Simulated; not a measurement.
Records of electronic-structure calculations.

**Antimonene bilayer (AA') in a perpendicular field**

The cell holds 4 atoms: 4 Sb. Its edges and angles: a = 3.996 Å, b = 3.996 Å, c = 25.152 Å, α = 90.0°, β = 90.0°, γ = 120.0°. Regions: layer 1: antimonene, 2 atoms (2 Sb); layer 2: antimonene, 2 atoms (2 Sb). Vacuum lies along c.

```xyz
4
Lattice="3.9962 0.0000 0.0000 -1.9981 3.4608 0.0000 0.0000 0.0000 25.1524" Properties=species:S:1:pos:R:3
Sb    1.9981    1.1536    9.0000
Sb    0.0000    2.3072   10.6513
Sb    0.0000    2.3072   14.5010
Sb    1.9981    1.1536   16.1524
```

- method: plane-wave DFT, PBEsol-D3(BJ), built-in PAW (set soft_1); PAW set soft_1 (and 4 further levels or steps)
- program: unnamed code
- settings of one run: cutoff 420 eV, 12×12×1 k-mesh, smearing width 0.02585 eV, 2 layers, stack antimonene bilayer (AA'), PAW set soft 1
- cost: 11 runs, 2.9 min in all on 4 threads of Intel Xeon 6975P-C (Granite Rapids), shared host (the runs of this entry)
- notes: The program’s warnings: xc potential rough in thin density. Semilocal functionals give gaps that are too small, and excitons are not included. The field series itself is without spin-orbit coupling.
- gap without field: 0.658 eV
- ionisation energy, upper face: 4.61 eV
- electron affinity, upper face: 3.95 eV
- equivalent conductor thickness, atoms held: 9.30 Å
- largest split over 2k that stays linear in k at 0.3 V/Å: 0.663 eV Å

The induced dipole equals that of a perfect conductor 9.30 Å thick, while the outer atoms lie 7.15 Å apart; an out-of-plane ε follows only once a thickness t is chosen, by 1 − 1/ε = 9.30 Å / t. The gap goes from 0.66 eV to 0.57 eV at -0.25 V/Å.

[Logs are printed without paths, hosts, clocks, repeated set-up lines and the standing remarks that a program may print on its own settings, such as how far it seeks lower states.]

[Hosts, paths, dates, database ids (printed as entryN), source tags and the programs' standing remarks are cut or masked in the printed files.]

[Maps of the electrostatic potential energy from the program leave out the sawtooth potential of an applied field or a dipole correction, so their vacuum need not be flat; planar profiles and work functions include it.]
